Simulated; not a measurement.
# Calculated records

### Re in Ru(0001), 2x2: scattering by a point defect

The cell holds 64 atoms: 63 Ru and 1 Re. Cell: a = 5.412 Å, b = 5.412 Å, c = 34.255 Å, α = 90.0°, β = 90.0°, γ = 120.0°. It derives from Ru. Regions: lead, 40 atoms (40 Ru); scattering region, 24 atoms (23 Ru and 1 Re). The structure is stacked along c, and the current runs across the ab planes.

| Quantity | Value |
| --- | --- |
| method | plane-wave DFT, PBE, PAW files; relaxation with the lead's layers held; PAW set soft_1 (and 2 further levels or steps) |
| program | unnamed code |
| settings of one run | cutoff 420 eV, 5×5×1 k-mesh, Fermi-Dirac occupations, smearing width 0.1 eV, face Ru(0001), defect Re, site substitutional, lateral cell 2x2, PAW set soft 1 |
| cost | 3 runs, 16 min in all on 4 threads of Intel Xeon Platinum 8259CL at 2.50GHz (Skylake/Cascade Lake), shared host (the runs of this entry) |
| notes | This run has no spin polarisation although its electron count is odd. The program’s warnings: symmetry narrowed by constraints. Spin-orbit coupling is left out, which matters for Re. |
| share of channels that pass, rigid | 0.884 |
| area resistance, rigid | 0.0726 fΩ m² |
| resistivity per at.% from the area resistance, times 3/4, rigid | 1.02 µΩ cm |
| share of channels that pass, relaxed | 0.919 |
| area resistance, relaxed | 0.0524 fΩ m² |
| resistivity per at.% from the area resistance, times 3/4, relaxed | 0.735 µΩ cm |

The plane of defects adds 0.052 fΩ m². Scaled to one atomic per cent that is 0.98 µΩ cm as it stands and 0.73 with the factor 3/4 for isotropic scattering on a spherical Fermi surface. These are rough estimates of the dilute value, not bounds. One Re in each 2x2 cell reflects 8.1 % of the lead's channels.

[Hosts, paths, dates, database ids (printed as entryN), source tags and the programs' standing remarks are cut or masked in the printed files.]
